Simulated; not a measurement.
# Screened interactions in TcF2 (1T sheet)

Aim: U, U′ and J for the Tc d shell of TcF2 (1T sheet).

Calculated with an electronic-structure code; non-magnetic PBE, then constrained RPA, plane waves, PAW.

**1. The structure**

The cell holds 3 atoms: 1 Tc and 2 F. Cell: a = 2.835 Å, b = 2.835 Å, c = 28.981 Å, α = 90.0°, β = 90.0°, γ = 120.0°. Vacuum lies along c.

The structure was relaxed with PBE. The structure was generated from a model, not taken from a measurement. The runs that relaxed it are not among those shown. The program's search for lower electronic states was switched off, so nothing shows that the state found is the lowest. The default PAW set here is soft_2. Its files were made with PBE. The Coulomb interaction is cut off across the vacuum.

**2. PBE bands and orbital weights**

This step: DFT, PBE, plane waves, PAW.

File input.yaml:

```yaml
crystal:
  lattice:
    - [0.0, 2.00436028, 2.00436028]
    - [2.00436028, -2.00436028, 0.0]
    - [16.73236119, 16.73236119, -16.73236119]
  atoms:
    - { symbol: Tc, position: [0.0, 0.0, 0.320735268] }
    - { symbol: F, position: [0.3333333333, 0.6666666667, 0.3700312214] }
    - { symbol: F, position: [0.6666666667, 0.3333333333, 0.2714393145] }
  periodic: [true, true, false]
kpoints:
  mp_grid: { grid: [9, 9, 1] }
  band_path:
    path:
      - [0.0, 0.0, 0.0]
      - [0.5, 0.0, 0.0]
      - [0.33333333, 0.33333333, 0.0]
      - [0.0, 0.0, 0.0]
    npoints: 10
hamiltonian:
  xc: pbe
scf:
  occupations: { method: gaussian, width: 0.08 }
  n_extra_bands: 19
  max_iter: 150
  lower_state_search: "off"
output:
  eigenvalues: true
  forces: true
  stress: true
  fatbands: true
  write_density: true
  write_potential: true
  elf: true
  volumetric_format: npy
```

The run is started by

```sh
$ dft run input.yaml --threads 8 --pin off --max-ram 14745MiB --backend cpu --events-out ev --progress --plain --runs-dir out
```

Numbers of over 12 decimals in the logs are rounded to 6 here.

Output:

```text
scf.n_extra_bands = 19 over 15 filled bands (N_el = 29.0): the run solves 34 bands
Engine: dft, x86_64-unknown-linux-gnu
Pseudopotentials: kind: paw
Pseudopotential: Tc, paw, valence charge 15, recommended cutoff 500 eV (normal), Tc.paw
Pseudopotential: F, paw, valence charge 7, recommended cutoff 420 eV (normal), F.paw
Functional definition: PBE
  parameter kappa = 0.804
  parameter beta = 0.066725
  exchange = pbe_x(kappa = kappa, mu = beta*pi^2/3)
  correlation = pbe_c(beta = beta)
Crystal: 3 atoms, lattice volume = 201.665 Å³
Basis set: ecut = 500 eV, 5085 PW (Γ), exchange–correlation on 48×48×432 points (8 copies of the dense FFT grid, shifted against one another)
Bands: 34, of which v1, the nominal top of the filled ones, is band 15 counted from 1 (14 counted from 0)
Symmetry: 12 space group operations
Space group: P-3m1 (ITA 164), of the structure as read, at distance tolerance 5.9e-5 Å
k-points: 12 of 81
Non-local potential: Tc, projectors of the file, l = 0: 3, l = 1: 3, l = 2: 2, l = 3: 2
Non-local potential: F, projectors of the file, l = 0: 2, l = 1: 2, l = 2: 1
PAW form: soft (Blöchl's): semilocal exchange-correlation on the pseudo side does not see the compensation charge
PAW one-centre angular grid: Tc, 590 points (default); XC on 64 Gauss nodes
PAW one-centre angular grid: F, 110 points (default); XC on 64 Gauss nodes
Initial density: superposition of atomic densities (neutral atoms: chi_scale 0, normalization atom)
Initial wavefunctions: pseudopotential atomic-orbital guess
Functional: x = pbe(κ = 0.804, μ = 0.219515), c = pbe(β = 0.066725)
SCF iter   1: F=—  HF=-7012.742202 eV  |F-HF|=—  |Δ(HF+E_count)|=         —  Δρ=4.64e-2  dr2=2.18e0  ethr=3.10e-3  ⟨swp⟩=10.6  Hψ=3018  notcnv=0  defer=90
preconditioner: auto → LDOS  [metal: Δε(μ)=0.047 eV  Ē_g=20.726 eV  σ=0.080 eV  W_gap=0.32  n_scr=18 (ndim 8)  ℏωp=12.0 eV  f_vac=0.801  D(μ)=3.93/eV (n_scr^D=16)  β→1.0]
SCF iter   2: F=—  HF=-7012.372014 eV  |F-HF|=—  |Δ(HF+E_count)|=   3.70e-1  Δρ=2.44e-2  dr2=5.88e-1  ethr=3.10e-3  ⟨swp⟩=3.1  Hψ=916  notcnv=0  defer=127
SCF iter   3: F=—  HF=-7012.282363 eV  |F-HF|=—  |Δ(HF+E_count)|=   8.97e-2  Δρ=1.11e-2  dr2=1.64e-1  ethr=2.03e-3  ⟨swp⟩=3.6  Hψ=757  notcnv=0  defer=128
SCF iter   4: F=—  HF=-7012.245938 eV  |F-HF|=—  |Δ(HF+E_count)|=   3.64e-2  Δρ=5.16e-3  dr2=4.20e-2  ethr=5.67e-4  ⟨swp⟩=3.1  Hψ=652  notcnv=0  defer=132
SCF iter   5: F=—  HF=-7012.241049 eV  |F-HF|=—  |Δ(HF+E_count)|=   4.89e-3  Δρ=1.51e-3  dr2=6.86e-3  ethr=1.45e-4  ⟨swp⟩=3.2  Hψ=632  notcnv=0  defer=132
SCF iter   6: F=—  HF=-7012.240059 eV  |F-HF|=—  |Δ(HF+E_count)|=   9.91e-4  Δρ=6.51e-4  dr2=1.40e-3  ethr=2.36e-5  ⟨swp⟩=2.7  Hψ=565  notcnv=0  defer=132
SCF iter   7: F=—  HF=-7012.239885 eV  |F-HF|=—  |Δ(HF+E_count)|=   1.74e-4  Δρ=2.42e-4  dr2=5.96e-5  ethr=4.84e-6  ⟨swp⟩=2.8  Hψ=550  notcnv=0  defer=132
SCF iter   8: F=—  HF=-7012.239990 eV  |F-HF|=—  |Δ(HF+E_count)|=   1.06e-4  Δρ=4.17e-5  dr2=2.01e-6  ethr=2.05e-7  ⟨swp⟩=3.8  Hψ=845  notcnv=0  defer=132
iter 9 met the thresholds in force, and the SCF goes on: an eigenvalue changes by 18.10 meV, over its tolerance of 10.00 meV (output.eigenvalues, Limitations)
SCF iter   9: F=-7012.239990 eV  HF=-7012.239990 eV  |F-HF|=1.05e-7  |Δ(HF+E_count)|=   1.89e-7  Δρ=8.78e-6  dr2=8.13e-8  ethr=3.45e-10  ⟨swp⟩=32.7  Hψ=5992  notcnv=0
SCF iter  10: F=-7012.239990 eV  HF=-7012.239990 eV  |F-HF|=2.52e-9  |Δ(HF+E_count)|=   1.30e-7  Δρ=2.12e-6  dr2=4.01e-9  ethr=2.80e-10  ⟨swp⟩=18.6  Hψ=3548  notcnv=0
SCF 1 converged in 10 iterations: F = -7012.239990 eV  dr2 = 4.01e-9
  greatest PAW one-centre occupation: 0.989 electrons in one spin orbital (limit 2), on the Tc atom at site 0 (counted from 0), in its partial waves of l = 0
NSCF: frozen V_eff on 31 k-points
SCF converged after 10 iterations
an eigenvalue changed by more than its tolerance at an iteration that met the thresholds in force, so the SCF went on 1 time: the last check found none over its tolerance
Free energy (F): -7012.239990 eV
Harris-Foulkes:  -7012.239990 eV  (|F-HF|=2.52e-9)
Internal energy: -7012.220825 eV  (E = F + TS)
E sigma→0 (E₀):  -7012.230407 eV
Entropy (-TS):   -0.019166 eV (-6.389 meV/atom)
Fermi energy:    -4.735602 eV
--- Per-component energies (eV) ---
  E_band       = -722.047315
  E_kinetic    = 1036.444238
  E_local      = -68084.937042  (includes V_loc(G=0)·N_el)
  E_nonlocal   = 434.060214
  E_hartree    = 33319.859116
  E_xc         = -396.414322
  E_vxc        = -495.946636  (∫ρ·V_xc dr)
  E_paw        = -3678.890266  (= ΣΔE_a)
  E_vpaw       = -251.387035  (= ΣTr[D̂ρ^β])
  E_aug_tail   = 0.002107  (compensation charges beyond the density's cutoff)
  E_ewald      = 30357.655130
  E_smearing   = -0.019166  (= −TS)
  E_closure    = -0.000000  (closes the sum)
  Σ components = -7012.239990   (vs F -7012.239990, Δ=0.00e0)
--- Forces (eV/Å), atoms counted from 1 ---
  atom   1  Tc    -0.00000000     0.00000000     0.00000000
  atom   2  F     -0.00898165    -0.00898165     0.00898165
  atom   3  F      0.00898165     0.00898165    -0.00898165
  max |Σ_I F_I| component: 6.94e-18 eV/Å
--- 2D stress c σ (N/m, compression-positive) ---
        0.049090      -0.024545       0.024545
       -0.024545       0.049090       0.024545
        0.024545       0.024545       0.049090
  P = ½ c Tr σ = 0.0736 N/m
--- Band table (eV; the first three rows and the last of 12) ---
  k-point 0: bands = [... 11 lower, -11.0597, -8.0732, -6.7003, -6.7003, -4.5627, -4.5627, -3.5129, -0.6993 (-0.6997°), ... 15 higher]
  k-point 1: bands = [... 11 lower, -11.1567, -7.9280, -6.8856, -6.4535, -4.6975, -4.4940, -3.0536, -0.2914 (-0.2922°), ... 15 higher]
  k-point 2: bands = [... 11 lower, -11.3299, -8.0067, -6.6835, -5.7608, -4.7734, -4.3211, -1.9765, 0.7059 (0.7047°), ... 15 higher]
  k-point 11: bands = [... 11 lower, -12.1451, -6.4609, -6.4609, -5.2264, -4.1157, -4.1157, 5.3923, 5.5747, ... 15 higher]
  ° read free of the cell's end (the report's vacuum.weakly_bound_levels)
```

It took 8.1 s on 8 threads of Intel Xeon Platinum 8259CL at 2.50GHz (Skylake/Cascade Lake), shared host; peak memory 0.79 GiB; 32 s of CPU time.

Reading the cycles: dr2 is the Hartree energy of the density residual (eV), the measure of convergence; HF is the Harris–Foulkes estimate of the energy, which meets the free energy F at convergence.

Electronic bands along the path, in eV, zero at the Fermi level:

| point | band 12 | band 13 | band 14 | band 15 | band 16 | band 17 | band 18 | band 19 |
| --- | --- | --- | --- | --- | --- | --- | --- | --- |
| Γ | -6.32 | -3.34 | -1.96 | -1.96 | 0.17 | 0.17 | 1.22 | 4.04 |
| halfway | -6.63 | -3.39 | -1.73 | -0.80 | -0.01 | 0.47 | 3.06 | 5.77 |
| M | -6.71 | -4.13 | 0.21 | 0.37 | 0.38 | 1.22 | 5.25 | 9.72 |
| halfway | -7.14 | -3.32 | -0.37 | -0.02 | 0.49 | 0.75 | 7.10 | 9.88 |
| K | -7.41 | -1.73 | -1.73 | -0.49 | 0.62 | 0.62 | 10.13 | 10.31 |
| halfway | -6.83 | -2.69 | -2.62 | -0.16 | 0.16 | 0.43 | 3.64 | 6.27 |
| Γ | -6.32 | -3.34 | -1.96 | -1.96 | 0.17 | 0.17 | 1.22 | 4.04 |

Of the projections kept (Tc 4d, F 2p), the largest for each band there; the rest of the weight can lie on other orbitals:

```
point    band 12     band 13     band 14     band 15     band 16     band 17     band 18     band 19
    Γ  F 2p 0.99  Tc 4d 0.70  Tc 4d 0.93  Tc 4d 0.93  Tc 4d 0.86  Tc 4d 0.86  Tc 4d 0.12           -
    M  F 2p 0.99  Tc 4d 0.85  Tc 4d 0.81  Tc 4d 0.86  Tc 4d 0.78  Tc 4d 0.95   F 2p 0.02   F 2p 0.03
    K  F 2p 0.99  Tc 4d 0.85  Tc 4d 0.85  Tc 4d 0.92  Tc 4d 0.76  Tc 4d 0.76   F 2p 0.06  Tc 4d 0.01
    Γ  F 2p 0.99  Tc 4d 0.70  Tc 4d 0.93  Tc 4d 0.93  Tc 4d 0.86  Tc 4d 0.86  Tc 4d 0.12           -
```

Valence density in the ca plane at fractional y = 0.000, with atoms of Tc within 0.2 Å of it. It is the smooth field of the valence electrons, not physical close to the nuclei.

Ten steps, logarithmic in the rise over the least value, from '0' (0.0 e/Å³) to '9' (7.1 e/Å³), each cell a mean:
```
00000000000000000000136999842100000000000000
00000000000000000001234788632210000000000000
00000000000000000012333455433310000000000000
00000000000000000013443333344421000000000000
00000000000000000013443344334320000000000000
00000000000000000002234676533210000000000000
00000000000000000001135899742100000000000000
00000000000000000000137999852100000000000000
```
Columns run along c (16.0 Å, from fractional 0.02 to 0.57 of the cell), rows up along a (2.8 Å). Atoms in or near the plane, at fractional coordinates: Tc at (0.32, 0.00).

Electrostatic potential energy in the ca plane at fractional y = 0.000, with atoms of Tc within 0.2 Å of it. With pseudopotentials it is smooth inside the atoms' cores, unlike the true potential.

Ten even steps from '0' (-70 eV) to '9' (0 eV), each cell a mean:
```
99999999999999999999985000279999999999999999
99999999999999999999987312589999999999999999
99999999999999999999998777889999999999999999
99999999999999999999999888999999999999999999
99999999999999999999998888899999999999999999
99999999999999999999998645789999999999999999
99999999999999999999986100389999999999999999
99999999999999999999984000179999999999999999
```
Columns run along c (16.0 Å, from fractional 0.02 to 0.57 of the cell; values clipped at the 3rd and 97th percentile), rows up along a (2.8 Å). Atoms in or near the plane, at fractional coordinates: Tc at (0.32, 0.00).

**3. Constrained RPA: Tc d, bands v3 to c2, 6×6×1 mesh, medium accuracy**

Constrained RPA screens the interaction with every transition except those inside the target bands, which a later many-body model would treat itself.

This step: constrained RPA on PBE, plane waves, PAW.

input.yaml, the sections that differ from step 2:

```yaml
kpoints:
  mp_grid: { grid: [9, 9, 1] }
output:
  crpa:
    kmesh: [6, 6, 1]
    target_bands: [v3, c2]
    projections: [{ species: Tc, l: d, shell: 4 }]
  local_orbitals:
    kmesh: [12, 12, 1]
    orbitals: [{ species: Tc, l: d, shell: 4 }]
    window: { bands: [v3, c2] }
    seedname: lo
# crystal, hamiltonian, scf: as in step 2
```

Output:

```text
[...]
Crystal: 3 atoms, lattice volume = 201.665 Å³
Basis set: ecut = 500 eV, 5085 PW (Γ)
Bands: 34, of which v1, the nominal top of the filled ones, is band 15 counted from 1 (14 counted from 0)
Symmetry: 12 space group operations
[...]
k-points: 12 of 81
[...]
SCF iter   1: F=—  HF=-7012.742362 eV  |F-HF|=—  |Δ(HF+E_count)|=         —  Δρ=4.64e-2  dr2=2.18e0  ethr=3.10e-3  ⟨swp⟩=10.6  Hψ=3017  notcnv=0  defer=90
[...]
SCF iter   9: F=-7012.240036 eV  HF=-7012.240036 eV  |F-HF|=4.77e-8  |Δ(HF+E_count)|=   2.21e-7  Δρ=7.39e-6  dr2=8.00e-8  ethr=3.45e-10  ⟨swp⟩=20.6  Hψ=4292  notcnv=0
SCF 1 converged in 9 iterations: F = -7012.240036 eV  dr2 = 8.00e-8
[...]
NSCF: frozen V_eff on 22 k-points
[...]
cRPA screening: q 1/36
cRPA screening: q 2/36
cRPA screening: q 8/36 (q-point 3)
cRPA screening: q 14/36 (q-point 4)
cRPA screening: q 17/36 (q-point 8)
cRPA screening: q 23/36 (q-point 9)
cRPA screening: q 35/36 (q-point 15)
SCF converged after 9 iterations
Free energy (F): -7012.240036 eV
[...]
Internal energy: -7012.220871 eV  (E = F + TS)
E sigma→0 (E₀):  -7012.230453 eV
Entropy (-TS):   -0.019165 eV (-6.388 meV/atom)
Fermi energy:    -4.734574 eV
[...]
--- Band table (eV; the first three rows and the last of 12) ---
  k-point 0: bands = [... 11 lower, -11.0589, -8.0722, -6.6993, -6.6993, -4.5616, -4.5616, -3.5120, -0.6980, ... 15 higher]
  k-point 1: bands = [... 11 lower, -11.1559, -7.9270, -6.8846, -6.4524, -4.6965, -4.4930, -3.0527, -0.2909, ... 15 higher]
  k-point 2: bands = [... 11 lower, -11.3291, -8.0057, -6.6825, -5.7597, -4.7724, -4.3200, -1.9756, 0.7055, ... 15 higher]
  k-point 11: bands = [... 11 lower, -12.1443, -6.4599, -6.4599, -5.2254, -4.1147, -4.1147, 5.3932, 5.5757, ... 15 higher]
  the weakly bound empty levels are not read free of the cell's end (no_gap_told)
--- cRPA (band scheme, projected local orbitals): target bands 13..17 (1-based), 5 Wannier function(s), 6×6×1 mesh, 34 bands' worth read of 39 solved, ecut_chi 136.0 eV, v(q+G=0) probe_charge, pair densities all_electron ---
  bands read: the sum over 34 bands ends inside a degenerate multiplet in 2 slots, whose members it reads at an even weight; the widest, k=14: bands 34 to 35 (counted from 1) at 1/2 each
  χ-basis size per q: N_G = 709..745
  window electrons = 5.0000, filled by tetrahedron_uncorrected; constrained ε̄⁻¹(q = 0, 0) head = 0.764160; min gauge Gram eig = 0.6670
  Kanamori averages over each shell's own Wannier functions (sites counted from 0, functions from 1):
    Site 0, 4D, 5 of 5 d orbitals (Wannier functions 1, 2, 3, 4, 5; wannier90's mr 1, 2, 3, 4, 5):
      screened: U = 5.4445 eV, U' = 4.6866 eV, J = 0.3703 eV
      screened d-shell averages: U_bar = F0 = 4.8382 eV, J_bar = 0.5219 eV
      screened, to within: U = 1.2e-2 eV, U' = 1.2e-2 eV, J = 4.8e-4 eV
      screened d-shell averages, to within: U_bar = 1.1e-2 eV, J_bar = 6.8e-4 eV
      bare: V = 13.7730 eV, V' = 12.7312 eV, J = 0.4946 eV
      bare d-shell averages: V_bar = F0 = 12.9396 eV, J_bar = 0.7030 eV
  Hermiticity witness max|P − P†| over intra, direct and exchange elements: 1.33e-14 eV (screened), 5.82e-17 eV (bare)
  Reality witness max|Im| over intra, direct and exchange elements: 1.31e-16 eV (screened), 6.24e-17 eV (bare)
```

The job ended after 82 s (8 threads; peak memory 2.4 GiB).

Numbers from this step:

| Property | Result |
| --- | --- |
| U | 5.445 eV |
| U prime (inter-orbital) | 4.687 eV |
| J | 0.3703 eV |
| bare V | 13.77 eV |
| bare J | 0.4946 eV |
| stated bound on U | 0.01136 eV |
| U over bare V | 0.3953 |
| electrons in the window | 5.000 |
| head of the constrained inverse dielectric matrix | 0.7642 |
| least eigenvalue of the projection's overlap | 0.6670 |
| target functions | 5 |
| bands in the sums | 34 |
| r.m.s. miss of the model bands | 2.87e-4 eV |
| width of the target bands | 5.348 eV |
| weight of the projected orbitals in the window | 0.8416 |

On the Tc d shell, screening brings the on-site interaction from 13.8 eV down to U = 5.44 eV.

Kanamori averages over each shell's functions. Crpa shells, by row:

```
site  element  shell  orbitals  U (eV)  U' (eV)  J (eV)  bare V (eV)  bare V' (eV)  bare J (eV)  bound on U (eV)
   1       Tc     4D         5   5.445    4.687  0.3703        13.77         12.73       0.4946          0.01136
```

Density-density elements U_iijj, eV. U matrix, by row:

```
   orbital  Tc1 dz2  Tc1 dxz  Tc1 dyz  Tc1 dx2-y2  Tc1 dxy
   Tc1 dz2    5.413    4.813    4.813       4.534    4.547
   Tc1 dxz    4.813    5.465    4.662       4.635    4.662
   Tc1 dyz    4.813    4.662    5.465       4.635    4.662
Tc1 dx2-y2    4.534    4.635    4.635       5.413    4.901
   Tc1 dxy    4.547    4.662    4.662       4.901    5.465
```

Exchange elements U_ijji, eV. J matrix, by row:

| orbital | Tc1 dz2 | Tc1 dxz | Tc1 dyz | Tc1 dx2-y2 | Tc1 dxy |
| --- | --- | --- | --- | --- | --- |
| Tc1 dz2 | - | 0.303 | 0.303 | 0.439 | 0.434 |
| Tc1 dxz | 0.303 | - | 0.395 | 0.39 | 0.395 |
| Tc1 dyz | 0.303 | 0.395 | - | 0.39 | 0.395 |
| Tc1 dx2-y2 | 0.439 | 0.39 | 0.39 | - | 0.259 |
| Tc1 dxy | 0.434 | 0.395 | 0.395 | 0.259 | - |

Projected local orbitals of the target window. Electronic bands along the path, in eV, zero at the Fermi level; # counts the bands kept:

```csv
point,#1,#2,#3,#4,#5
Γ,-3.34,-1.96,-1.96,0.17,0.17
halfway,-3.39,-1.73,-0.80,-0.01,0.47
M,-4.13,0.21,0.37,0.38,1.22
halfway,-3.32,-0.37,-0.02,0.49,0.75
K,-1.73,-1.73,-0.49,0.62,0.62
halfway,-2.69,-2.62,-0.16,0.16,0.43
Γ,-3.34,-1.96,-1.96,0.17,0.17
```

The same for Kohn-Sham, solved directly:

```
point     #1     #2     #3    #4    #5
    Γ  -3.34  -1.96  -1.96  0.17  0.17
    M  -4.13   0.21   0.37  0.38  1.22
    K  -1.73  -1.73  -0.49  0.62  0.62
    Γ  -3.34  -1.96  -1.96  0.17  0.17
```

The first set of electronic bands as a text plot (rows in eV):

```
    1.1 |                 ******
    0.9 |               **      ***
    0.7 |           ****           *****************
    0.4 |       ****      ***********        *****  *****
    0.2 |*******      ****  ******           *********   ********
    0.0 |   ************  **      **                  *******
   -0.2 |               **          **     **       **
   -0.5 |           **             *  *****
   -0.7 |             **            *                 ***
   -0.9 |         **                 *
   -1.1 |       **                    **
   -1.3 |           **                                   **
   -1.6 |     **                        *  **
   -1.8 |   **    **                     **  **            *****
   -2.0 |***    **                      *      ***           ****
   -2.2 |   ****                      **   **              **
   -2.5 |                                    **   **     **
   -2.7 |                            *         **********
   -2.9 |                                             *****
   -3.1 |   ******                  *                      **
   -3.3 |***      **               *                         ****
   -3.6 |           **            *
   -3.8 |             **        **
   -4.0 |               ********
         Γ                   M           K                      Γ
```

Onsite levels, by row:

| orbital | level less Fermi level (eV) |
| --- | --- |
| Tc1 dz2 | 0.3779 |
| Tc1 dxz | -1.584 |
| Tc1 dyz | -1.584 |
| Tc1 dx2-y2 | 0.3779 |
| Tc1 dxy | -1.584 |

Largest distinct elements between sites. Hoppings, by row:

```csv
from,to,cell,distance (Å),t (eV)
Tc1 dyz,Tc1 dyz,1 0 0,2.835,-0.8927
Tc1 dxz,Tc1 dxz,-1 0 0,2.835,0.2216
Tc1 dxz,Tc1 dyz,0 1 0,2.835,-0.1739
Tc1 dz2,Tc1 dz2,0 -1 0,2.835,-0.1551
Tc1 dz2,Tc1 dxy,0 1 0,2.835,-0.1523
Tc1 dxz,Tc1 dx2-y2,-1 -1 0,2.835,-0.1319
Tc1 dx2-y2,Tc1 dx2-y2,1 1 0,2.835,-0.1162
Tc1 dz2,Tc1 dyz,-1 0 0,2.835,-0.0762
Tc1 dx2-y2,Tc1 dz2,1 1 0,2.835,-0.0674
Tc1 dxy,Tc1 dxy,0 2 0,5.669,0.0662
Tc1 dyz,Tc1 dxy,0 1 0,2.835,0.059
Tc1 dx2-y2,Tc1 dx2-y2,0 2 0,5.669,0.0407
```

(Continued in part 2 of 2.)

[Paths, hosts, dates, memory and timing lines, banners, echoed tables and standing remarks are left out of the program output.]

[Logs are printed without paths, hosts, clocks, repeated set-up lines and the standing remarks that a program may print on its own settings, such as how far it seeks lower states.]

[Runs of the session that timed out or met a known fault of the program may be left out.]

[Hosts, paths, dates, database ids (printed as entryN), source tags and the programs' standing remarks are cut or masked in the printed files.]
